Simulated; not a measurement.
## Pb(111) + 4 layers Y(0001) / 5.0 Å vacuum / Pb(111) under bias

What do a few layers of another metal do to the tunnel current? Case: Pb(111) + 4 layers Y(0001) / 5.0 Å vacuum / Pb(111).

Main program and level: unnamed code; plane-wave DFT, PBE, PAW files; density and current solved under bias between two reservoirs (Landauer), atoms on ideal sites; PAW set soft_1.

## Step 1: The starting structure

The cell holds 24 atoms: 20 Pb and 4 Y. Its edges and angles: a = 3.501 Å, b = 3.501 Å, c = 82.822 Å, α = 90.0°, β = 90.0°, γ = 120.0°. It derives from Pb and Y. Regions: left lead, 14 atoms (10 Pb and 4 Y); right lead, 10 atoms (10 Pb). Vacuum lies along c.

Structure file:

```cif
data_structure
_symmetry_space_group_name_H-M 'P 1'
_symmetry_Int_Tables_number 1
_cell_length_a 3.5007
_cell_length_b 3.5007
_cell_length_c 82.8223
_cell_angle_alpha 90.000
_cell_angle_beta 90.000
_cell_angle_gamma 120.000
_cell_volume 879.02
loop_
_atom_site_label
_atom_site_type_symbol
_atom_site_fract_x
_atom_site_fract_y
_atom_site_fract_z
_atom_site_occupancy
Pb1 Pb 0.00000 0.00000 0.08452 1
Pb2 Pb 0.33333 0.66667 0.11903 1
Pb3 Pb 0.66667 0.33333 0.15354 1
Pb4 Pb 0.00000 0.00000 0.18805 1
Pb5 Pb 0.33333 0.66667 0.22257 1
Pb6 Pb 0.66667 0.33333 0.25708 1
Pb7 Pb 0.00000 0.00000 0.29159 1
Pb8 Pb 0.33333 0.66667 0.32610 1
Pb9 Pb 0.66667 0.33333 0.36061 1
Pb10 Pb 0.00000 0.00000 0.39512 1
Y11 Y 0.33333 0.66667 0.43126 1
Y12 Y 0.66667 0.33333 0.46901 1
Y13 Y 0.33333 0.66667 0.50676 1
Y14 Y 0.66667 0.33333 0.54451 1
Pb15 Pb 0.00000 0.00000 0.60488 1
Pb16 Pb 0.33333 0.66667 0.63939 1
Pb17 Pb 0.66667 0.33333 0.67390 1
Pb18 Pb 0.00000 0.00000 0.70841 1
Pb19 Pb 0.33333 0.66667 0.74292 1
Pb20 Pb 0.66667 0.33333 0.77743 1
Pb21 Pb 0.00000 0.00000 0.81195 1
Pb22 Pb 0.33333 0.66667 0.84646 1
Pb23 Pb 0.66667 0.33333 0.88097 1
Pb24 Pb 0.00000 0.00000 0.91548 1
```

## Step 2: Current against voltage

The density is solved on a 6×6 mesh with one point along the slab's normal, since vacuum closes the cell; the transmission takes a finer 14×14 mesh, because tunnelling weighs small parts of the zone. The current is taken at 300 K, and the energy step of 0.036 eV resolves that Fermi function; the density is filled with the wider smearing of 0.1 eV, which the coarser mesh needs. The outer part of each lead acts as a reservoir. Both signs of the bias are run because the two electrodes differ.

File input.yaml:

```yaml
crystal:
  lattice:
    - [3.5007442523, 0.0, 0.0]
    - [-1.7503721261, 3.0317334546, 0.0]
    - [0.0, 0.0, 82.8222675376]
  atoms:
    - { symbol: Pb, position: [0.0, 0.0, 0.0845183332] }
    - { symbol: Pb, position: [0.3333333333, 0.6666666667, 0.1190301353] }
    - { symbol: Pb, position: [0.6666666667, 0.3333333333, 0.1535419375] }
    - { symbol: Pb, position: [0.0, 0.0, 0.1880537397] }
    - { symbol: Pb, position: [0.3333333333, 0.6666666667, 0.2225655418] }
    - { symbol: Pb, position: [0.6666666667, 0.3333333333, 0.257077344] }
    - { symbol: Pb, position: [0.0, 0.0, 0.2915891462] }
    - { symbol: Pb, position: [0.3333333333, 0.6666666667, 0.3261009484] }
    - { symbol: Pb, position: [0.6666666667, 0.3333333333, 0.3606127505] }
    - { symbol: Pb, position: [0.0, 0.0, 0.3951245527] }
    - { symbol: "Y", position: [0.3333333333, 0.6666666667, 0.4312554189] }
    - { symbol: "Y", position: [0.6666666667, 0.3333333333, 0.469005349] }
    - { symbol: "Y", position: [0.3333333333, 0.6666666667, 0.5067552792] }
    - { symbol: "Y", position: [0.6666666667, 0.3333333333, 0.5445052093] }
    - { symbol: Pb, position: [0.0, 0.0, 0.6048754473] }
    - { symbol: Pb, position: [0.3333333333, 0.6666666667, 0.6393872495] }
    - { symbol: Pb, position: [0.6666666667, 0.3333333333, 0.6738990516] }
    - { symbol: Pb, position: [0.0, 0.0, 0.7084108538] }
    - { symbol: Pb, position: [0.3333333333, 0.6666666667, 0.742922656] }
    - { symbol: Pb, position: [0.6666666667, 0.3333333333, 0.7774344582] }
    - { symbol: Pb, position: [0.0, 0.0, 0.8119462603] }
    - { symbol: Pb, position: [0.3333333333, 0.6666666667, 0.8464580625] }
    - { symbol: Pb, position: [0.6666666667, 0.3333333333, 0.8809698647] }
    - { symbol: Pb, position: [0.0, 0.0, 0.9154816668] }
kpoints:
  mp_grid: { grid: [6, 6, 1] }
hamiltonian:
  xc: pbe
  pseudopotentials: { kind: paw, paw: { folder: soft_1 } }
scf:
  occupations: { method: fermi_dirac, width: 0.1 }
  max_iter: 80
output:
  current_voltage:
    leads: [[4, 5], [18, 19]]
    bias: [0.5, -0.5, 1.0, -1.0]
    kmesh: [14, 14]
    de: 0.036
    electrode_ends: [13, 14]
  write_potential: true
  write_density: true
  volumetric_format: npy
  elf: true
```

The run is started by

```sh
> dft run input.yaml --threads 4 --pin off --max-ram 15360MiB --backend cpu --events-out ev --progress --plain --runs-dir out
```

Numbers of over 12 decimals in the logs are rounded to 6 here.

Log:

```text
Engine: dft, aarch64-unknown-linux-gnu
Pseudopotentials: kind: paw
Pseudopotential: Pb, paw, valence charge 14, recommended cutoff 420 eV (normal), soft_1/Pb.paw
Pseudopotential: Y, paw, valence charge 11, recommended cutoff 420 eV (normal), soft_1/Y.paw
Functional definition: PBE
  parameter kappa = 0.804
  parameter beta = 0.066725
  exchange = pbe_x(kappa = kappa, mu = beta*pi^2/3)
  correlation = pbe_c(beta = beta)
Crystal: 24 atoms, lattice volume = 879.020 Å³
Basis set: ecut = 420 eV, 17131 PW (Γ)
Bands: 195, of which v1, the nominal top of the filled ones, is band 162 counted from 1 (161 counted from 0)
Symmetry: 6 space group operations
Space group: P3m1 (ITA 156), of the structure as read, at distance tolerance 9.6e-5 Å
k-points: 7 of 36 (time reversal used)
Non-local potential: Pb, projectors of the file, l = 0: 2, l = 1: 2, l = 2: 2, l = 3: 1
Non-local potential: Y, projectors of the file, l = 0: 3, l = 1: 2, l = 2: 2, l = 3: 1
PAW form: soft (Blöchl's): semilocal exchange-correlation on the pseudo side does not see the compensation charge
PAW one-centre angular grid: Pb, 590 points (default); XC on 64 Gauss nodes
PAW one-centre angular grid: Y, 590 points (default); XC on 64 Gauss nodes
Initial wavefunctions: pseudopotential atomic-orbital guess
Functional: x = pbe(κ = 0.804, μ = 0.219515), c = pbe(β = 0.066725)
SCF iter   1: F=—  HF=-253575.110578 eV  |F-HF|=—  |Δ(HF+E_count)|=         —  Δρ=2.30e-2  dr2=2.05e3  ethr=3.10e-3  ⟨swp⟩=6.1  Hψ=5128  notcnv=0  defer=5
preconditioner: auto → LDOS  [metal: Δε(μ)=0.005 eV  Ē_g=15.291 eV  σ=0.100 eV  W_gap=0.01  n_scr=222 (ndim 8)  ℏωp=22.3 eV  f_vac=0.135  D(μ)=17.80/eV (n_scr^D=50)  β→1.0]
SCF iter   2: F=—  HF=-253569.888692 eV  |F-HF|=—  |Δ(HF+E_count)|=    5.22e0  Δρ=6.73e-3  dr2=2.72e0  ethr=3.10e-3  ⟨swp⟩=3.1  Hψ=1906  notcnv=0  defer=39
SCF iter   3: F=—  HF=-253569.864934 eV  |F-HF|=—  |Δ(HF+E_count)|=   2.38e-2  Δρ=3.08e-3  dr2=2.46e-1  ethr=8.38e-4  ⟨swp⟩=2.4  Hψ=2846  notcnv=0  defer=37
SCF iter   4: F=—  HF=-253569.830876 eV  |F-HF|=—  |Δ(HF+E_count)|=   3.41e-2  Δρ=7.23e-4  dr2=2.00e-1  ethr=7.59e-5  ⟨swp⟩=2.0  Hψ=2481  notcnv=0  defer=37
SCF iter   5: F=—  HF=-253569.831353 eV  |F-HF|=—  |Δ(HF+E_count)|=   4.77e-4  Δρ=2.93e-4  dr2=2.04e-3  ethr=6.18e-5  ⟨swp⟩=1.0  Hψ=1328  notcnv=0  defer=37
SCF iter   6: F=—  HF=-253569.831290 eV  |F-HF|=—  |Δ(HF+E_count)|=   6.35e-5  Δρ=8.60e-5  dr2=4.27e-4  ethr=6.29e-7  ⟨swp⟩=2.0  Hψ=2451  notcnv=0  defer=37
SCF iter   7: F=—  HF=-253569.831277 eV  |F-HF|=—  |Δ(HF+E_count)|=   1.24e-5  Δρ=2.49e-5  dr2=2.95e-5  ethr=1.32e-7  ⟨swp⟩=1.1  Hψ=1329  notcnv=0  defer=37
SCF iter   8: F=—  HF=-253569.831928 eV  |F-HF|=—  |Δ(HF+E_count)|=   6.50e-4  Δρ=8.49e-6  dr2=3.85e-6  ethr=9.10e-9  ⟨swp⟩=2.0  Hψ=1563  notcnv=0  defer=37
SCF iter   9: F=—  HF=-253569.831928 eV  |F-HF|=—  |Δ(HF+E_count)|=   2.82e-7  Δρ=2.28e-6  dr2=2.75e-7  ethr=1.19e-9  ⟨swp⟩=2.0  Hψ=2453  notcnv=0  defer=37
SCF iter  10: F=-253569.831928 eV  HF=-253569.831928 eV  |F-HF|=1.48e-8  |Δ(HF+E_count)|=   1.39e-8  Δρ=7.86e-7  dr2=1.91e-8  ethr=3.09e-11  ⟨swp⟩=9.1  Hψ=4559  notcnv=0
SCF 1 converged in 10 iterations: F = -253569.831928 eV  dr2 = 1.91e-8
[...]
bias +0 V, iteration  1: dr2 2.79e-2 eV, mean Fermi level 8.5986 eV
bias +0 V, iteration  2: dr2 4.47e-4 eV, mean Fermi level 8.5993 eV
bias +0 V, iteration  3: dr2 1.19e-4 eV, mean Fermi level 8.5995 eV
bias +0 V, iteration  4: dr2 4.66e-6 eV, mean Fermi level 8.5995 eV
bias +0 V, iteration  5: dr2 3.69e-7 eV, mean Fermi level 8.5995 eV
bias +0 V, iteration  6: dr2 5.86e-8 eV, mean Fermi level 8.5995 eV
bias +0.5 V, iteration  1: dr2 2.06e2 eV, mean Fermi level 8.5305 eV
bias +0.5 V, iteration  2: dr2 1.69e1 eV, mean Fermi level 8.5671 eV
bias +0.5 V, iteration  3: dr2 1.93e-2 eV, mean Fermi level 8.5736 eV
bias +0.5 V, iteration  4: dr2 8.05e-4 eV, mean Fermi level 8.5742 eV
bias +0.5 V, iteration  5: dr2 1.17e-3 eV, mean Fermi level 8.5738 eV
bias +0.5 V, iteration  6: dr2 4.28e-5 eV, mean Fermi level 8.5740 eV
bias +0.5 V, iteration  7: dr2 8.66e-7 eV, mean Fermi level 8.5740 eV
bias +0.5 V, iteration  8: dr2 3.65e-7 eV, mean Fermi level 8.5740 eV
[...]
bias -1 V, iteration  7: dr2 1.56e-4 eV, mean Fermi level 8.6465 eV
bias -1 V, iteration  8: dr2 3.34e-5 eV, mean Fermi level 8.6465 eV
bias -1 V, iteration  9: dr2 1.43e-6 eV, mean Fermi level 8.6464 eV
bias -1 V, iteration 10: dr2 2.02e-7 eV, mean Fermi level 8.6464 eV
bias -1 V, iteration 11: dr2 1.49e-8 eV, mean Fermi level 8.6464 eV
transmission: 126 of 1224 steps passed
transmission: 248 of 1224 steps passed
[...]
transmission: 1224 of 1224 steps passed
WARN: The output density's exchange-correlation potential varies sharply where the density is thin. Do not read a vacuum level from v_tot or v_xc, or from such a field of the output density. On a cell that repeats whose density bears no net charge and no dipole along the vacuum's axis use v_es (v_loc + v_h of the components); under efield.dipole_correction with no amplitude use v_es + v_field, which holds any externa [...]
SCF converged after 10 iterations
Free energy (F): -253569.831928 eV
Harris-Foulkes:  -253569.831928 eV  (|F-HF|=1.48e-8)
Internal energy: -253569.154112 eV  (E = F + TS)
E sigma→0 (E₀):  -253569.493020 eV
Entropy (-TS):   -0.677816 eV (-28.242 meV/atom)
Fermi energy:    8.595831 eV
--- Per-component energies (eV) ---
  E_band       = -1943.002924
  E_kinetic    = 7124.974266
  E_local      = -180303.256118  (includes V_loc(G=0)·N_el)
  E_nonlocal   = 6210.909245
  E_hartree    = 87073.777375
  E_xc         = -4829.182901
  E_vxc        = -3579.701937  (∫ρ·V_xc dr)
  E_paw        = -219124.593096  (= ΣΔE_a)
  E_vpaw       = -5543.483466  (= ΣTr[D̂ρ^β])
  E_aug_tail   = -0.000041  (compensation charges beyond the density's cutoff)
  E_ewald      = 50278.217157
  E_smearing   = -0.677816  (= −TS)
  E_closure    = -0.000000  (closes the sum)
  Σ components = -253569.831928   (vs F -253569.831928, Δ=0.00e0)
--- Band table (eV; the first three rows and the last of 7) ---
  k-point 0: bands = [... 158 lower, 10.4696, 10.4696, 10.5301, 10.5501, 10.5501, 10.7468, 10.7468, 10.8100, ... 29 higher]
  k-point 1: bands = [... 158 lower, 9.9642, 10.2334, 10.3508, 10.5174, 10.5967, 10.6005, 10.7565, 10.7735, ... 29 higher]
  k-point 2: bands = [... 158 lower, 7.9984, 8.0909, 8.1589, 8.3778, 8.5072, 8.5992, 8.6585, 8.6781, ... 29 higher]
  k-point 6: bands = [... 158 lower, 7.1393, 7.2046, 7.3698, 7.3789, 7.4692, 7.4701, 7.6236, 7.7155, ... 29 higher]
--- Current–voltage curve ---
  leads      : [4, 5] from 7.00 to 32.73 and [18, 19] from 50.10 to 75.82 Å, reservoirs outside 23.37 and 59.45
  electrodes : end at 45.10 and 50.10 Å
  density    : 255 bands, filled at a thermal energy of 1.000e-1 eV; current at 300 K
  bias (V)   current (A)   every other point   every other energy   edges, levels   drop (V)   electrons moved   misfit (meV)   iterations
        +0      0.0000e0            0.0000e0             0.0000e0        0.0000e0     +0.000            0.00e0           30.1   6
      +0.5     1.1956e-5           1.2417e-5            1.1907e-5      2.4045e-10     +0.413           6.67e-3           36.0   9
      -0.5    -9.9272e-6          -9.5953e-6           -9.9412e-6      6.9234e-11     -0.421          -3.70e-3           27.6   8
        +1     2.0048e-5           2.0692e-5            2.0030e-5       1.6240e-9     +0.831           1.50e-2           43.5   9
        -1    -1.6043e-5          -1.5562e-5           -1.5988e-5      3.5972e-11     -0.888          -3.63e-3           30.4   11
  At 0 V the conductance is 2.4487e-5 S, 2.3072e14 S/m².
```

Wall time 19 min (4 threads of Arm Neoverse V1, shared host); peak memory 4.8 GiB; 73 min of CPU time.

In the SCF lines HF is the Harris–Foulkes energy and dr2 the Hartree energy of the density residual, in eV; the loop may stop once dr2 is under the threshold and the program's other checks hold. Hψ counts applications of the Hamiltonian.

This step gave:

```
free energy                               : -253569.8319 eV
energy at zero smearing                   : -253569.4930 eV
Fermi energy                              : 8.596 eV
conductance at 0 V                        : 2.31e14 S/m²
conductance at 0 V per cell               : 0.3160 G₀
current at 0.5 V                          : 1.20e-5 A
voltage drop at 0.5 V                     : 0.4129 V
current at -0.5 V                         : -9.93e-6 A
voltage drop at -0.5 V                    : -0.4212 V
current at 1 V                            : 2.00e-5 A
voltage drop at 1 V                       : 0.8308 V
current at -1 V                           : -1.60e-5 A
voltage drop at -1 V                      : -0.8878 V
cell area                                 : 10.61 Å²
I/V at the lowest positive bias, per cell : 0.3086 G₀
```

Cell area 10.613 Å². Current through one cell, I against bias:

| bias (V) | current through one cell, I (μA) |
| --- | --- |
| -1.000 | -16.0 |
| -0.500 | -9.93 |
| 0.000 | 0 |
| 0.500 | 12.0 |
| 1.000 | 20.0 |

Curves for up to five of the biases; the window between the two Fermi levels is ±V/2. The transmission per spin, zone mean by energy, zero at the mean Fermi level; read off at these points:

| energy (eV) | 0 V | 0.5 V | -0.5 V | 1 V | -1 V |
| --- | --- | --- | --- | --- | --- |
| -0.792 | - | - | - | 0.111 | 0.105 |
| -0.684 | - | - | - | 0.112 | 0.0878 |
| -0.576 | - | - | - | 0.108 | 0.156 |
| -0.468 | - | 0.155 | 0.158 | 0.0984 | 0.235 |
| -0.324 | - | 0.142 | 0.255 | 0.148 | 0.250 |
| -0.216 | 0.273 | 0.224 | 0.266 | 0.163 | 0.209 |
| -0.144 | 0.328 | 0.224 | 0.297 | 0.158 | 0.208 |
| -0.108 | 0.327 | 0.265 | 0.255 | 0.180 | 0.187 |
| 0.000 | 0.322 | 0.384 | 0.273 | 0.234 | 0.175 |
| 0.108 | 0.324 | 0.359 | 0.241 | 0.369 | 0.234 |
| 0.216 | 0.300 | 0.335 | 0.229 | 0.387 | 0.133 |
| 0.324 | - | 0.345 | 0.228 | 0.369 | 0.169 |
| 0.468 | - | 0.269 | 0.241 | 0.387 | 0.172 |
| 0.576 | - | - | - | 0.298 | 0.205 |
| 0.684 | - | - | - | 0.321 | 0.214 |
| 0.792 | - | - | - | 0.355 | 0.263 |

Open channels of the leads at 0 V, zone mean against energy, zero at the Fermi level:

| energy (eV) | channels left | channels right |
| --- | --- | --- |
| -0.288 | 1.17 | 1.17 |
| -0.252 | 1.17 | 1.17 |
| -0.216 | 1.23 | 1.23 |
| -0.180 | 1.23 | 1.23 |
| -0.144 | 1.23 | 1.23 |
| -0.108 | 1.23 | 1.23 |
| -0.072 | 1.23 | 1.29 |
| -0.036 | 1.29 | 1.29 |
| 0.000 | 1.29 | 1.29 |
| 0.036 | 1.29 | 1.29 |
| 0.072 | 1.35 | 1.35 |
| 0.108 | 1.29 | 1.26 |
| 0.144 | 1.26 | 1.26 |
| 0.180 | 1.26 | 1.29 |
| 0.216 | 1.29 | 1.35 |
| 0.252 | 1.35 | 1.35 |
| 0.288 | 1.35 | 1.35 |

The Hartree potential energy less that at 0 V, planar mean (0.5 V) oscillates, so the rows of the table below give means over windows of 3.31 Å about each position, cut where the curve ends. Its maxima inside the range that stand out by 2 % of the span (Å: eV): 7.8: 0.226, 32.7: 0.203, 37.0: 0.150, 39.0: 0.172, 42.1: 0.154, 45.7: 0.0980, 55.6: -0.194. Its minima: 28.8: 0.179, 35.7: 0.117, 37.9: 0.137, 40.6: 0.0824, 43.6: 0.0798, 50.0: -0.228, 75.8: -0.275.

Hartree potential energy less that at 0 V, planar mean against z; means over each step:

| z (Å) | 0.5 V (eV) | -0.5 V (eV) | 1 V (eV) | -1 V (eV) |
| --- | --- | --- | --- | --- |
| 1.66 | 0.0530 | -0.0591 | 0.105 | -0.119 |
| 4.96 | 0.193 | -0.194 | 0.385 | -0.395 |
| 8.27 | 0.225 | -0.224 | 0.447 | -0.451 |
| 11.58 | 0.223 | -0.225 | 0.443 | -0.453 |
| 14.89 | 0.217 | -0.219 | 0.432 | -0.446 |
| 18.20 | 0.206 | -0.207 | 0.410 | -0.426 |
| 21.52 | 0.203 | -0.203 | 0.402 | -0.417 |
| 24.82 | 0.190 | -0.187 | 0.379 | -0.400 |
| 28.13 | 0.183 | -0.186 | 0.365 | -0.401 |
| 31.44 | 0.191 | -0.200 | 0.378 | -0.422 |
| 34.75 | 0.165 | -0.175 | 0.335 | -0.379 |
| 38.06 | 0.150 | -0.162 | 0.313 | -0.344 |
| 41.38 | 0.117 | -0.139 | 0.241 | -0.309 |
| 44.68 | 0.0891 | -0.0701 | 0.210 | -0.132 |
| 47.99 | -0.131 | 0.156 | -0.241 | 0.377 |
| 51.30 | -0.215 | 0.215 | -0.424 | 0.464 |
| 54.61 | -0.201 | 0.204 | -0.416 | 0.454 |
| 57.92 | -0.212 | 0.223 | -0.435 | 0.477 |
| 61.23 | -0.235 | 0.238 | -0.478 | 0.491 |
| 64.54 | -0.249 | 0.253 | -0.506 | 0.513 |
| 67.85 | -0.267 | 0.265 | -0.539 | 0.531 |
| 71.16 | -0.273 | 0.273 | -0.550 | 0.544 |
| 74.47 | -0.273 | 0.275 | -0.551 | 0.547 |
| 77.78 | -0.240 | 0.244 | -0.490 | 0.488 |
| 81.09 | -0.107 | 0.104 | -0.219 | 0.211 |

Electrostatic potential energy in the ca plane at fractional y = 0.333, with atoms of Pb and Y within 0.2 Å of it. With pseudopotentials it is smooth inside the atoms' cores, unlike the true potential.

Ten even steps from '0' (-35 eV) to '9' (12 eV), each cell a mean:
```
78999888899987534689999999998889999988899986
37999999999974000268999999999999999999999861
16899999999872000058999999999999999999999840
27899999999972000168999999999999999999999850
58999988999985201478999999999999999999999973
89999887899998766789999999988888999888899998
99998766789999888999999999987678999876789999
99998766789999999999999999986568998865789999
89998877889998888899999999987778999877889998
```
Columns run along c (16.0 Å, from fractional 0.48 to 0.67 of the cell; values clipped at the 3rd and 97th percentile), rows up along a (3.5 Å). Atoms in or near the plane, at fractional coordinates: Y at (0.54, 0.67).

Valence density in the ca plane at fractional y = 0.333, with atoms of Pb and Y within 0.2 Å of it. It is the smooth field of the valence electrons, not physical close to the nuclei.

Ten steps, logarithmic in the rise over the least value, from '0' (0.0 e/Å³) to '9' (3.4 e/Å³), each cell a mean:
```
43222333322234677531000001233433222334332346
74222233322247999741000000122322112223222368
85322233222248999952000000112222111222222479
84222233222247999852000000122222111222222469
63222333322235888631000001123332222233322357
32222344322223455321000001234443223344432234
22223455432222333221000001345654333456543223
22223455432222232221000001345654333466543222
32223344432223343321000001245554323455533233
```
Columns run along c (16.0 Å, from fractional 0.48 to 0.67 of the cell), rows up along a (3.5 Å). Atoms in or near the plane, at fractional coordinates: Y at (0.54, 0.67).

ELF in the ca plane at fractional y = 0.333, with atoms of Pb and Y within 0.2 Å of it. It is the smooth field of the valence electrons, not physical close to the nuclei.

Ten even steps from '0' (0.02) to '9' (0.85), each cell a mean:
```
21232111124312577310010012233332212333322234
71145444455116999830000001222222111122222344
93157777775128958950000001122221100111222343
82156666675128979950000001122221111112222343
51244222244214899620000011233322111223222344
11331111113321243111110012333333222333332233
24521133212443211233320013444443223344432122
35521244212554222344321013444443223344432112
13431122112431111112210012344433223344432223
```
Columns run along c (16.0 Å, from fractional 0.48 to 0.67 of the cell), rows up along a (3.5 Å). Atoms in or near the plane, at fractional coordinates: Y at (0.54, 0.67).

The biased cycles converged, and the potential of a lead differs from one period to the next by at most 44 meV, within some hundredths of an eV as wanted.

By hand: at 1 V the transmission averages 0.259 per spin between −V/2 and V/2, so I ≈ G0 T V = 7.748×10⁻⁵ S × 0.259 × 1 V = 2.0e-5 A, against 2.0e-5 A from the program's sum.

## Step 3: Slope of the curve

This step: plane-wave DFT, PBE, PAW files; density and current solved under bias between two reservoirs (Landauer), differences of the sweep; PAW set soft_1.

dI/dV by differences against bias:

| bias (V) | dI/dV by differences (G0 a cell) |
| --- | --- |
| -0.750 | 0.158 |
| -0.250 | 0.256 |
| 0.250 | 0.309 |
| 0.750 | 0.209 |

Rectification, by row:

| \|V\| (V) | I(+V) / \|I(-V)\| |
| --- | --- |
| 0.5 | 1.204 |
| 1 | 1.25 |

## Step 4: Summary of results

```json
{
 "conductance at 0 V": "2.3e14 S/m²",
 "current density at -1 V": "-1.51e14 A/m²",
 "current density at -0.5 V": "-9.35e13 A/m²",
 "current density at 0.5 V": "1.13e14 A/m²",
 "current density at 1 V": "1.89e14 A/m²",
 "voltage drop at 1 V": "0.831 V"
}
```

In words: The junction passes 1.9e14 A/m² at 1 V and has a conductance of 2.3e14 S/m² at 0 V. With 0.32 G0 per surface cell the junction lies between tunnelling and contact. 83.1 % of the bias falls between the cuts in the two leads at 1 V, the rest at the reservoirs. From 0.5 to 1 V in size, I/V changes by a factor of 0.84 on the positive branch (sublinear) and 0.81 on the negative one (sublinear). At ±1 V the current is 1.2 times larger when the lower lead has the higher Fermi level, and the half mesh gives the same sense (1.3). On every other k-point the current differs by up to 3.9 % (at 0.5 V), a sign, though no proof, that the mesh serves. Spin-orbit coupling is left out, which matters for Pb. Y(0001) is compressed by 4.1 % in plane to fit Pb(111), at its own atomic volume.

[Logs are printed without paths, hosts, clocks, repeated set-up lines and the standing remarks that a program may print on its own settings, such as how far it seeks lower states.]

[Hosts, paths, dates, database ids (printed as entryN), source tags and the programs' standing remarks are cut or masked in the printed files.]
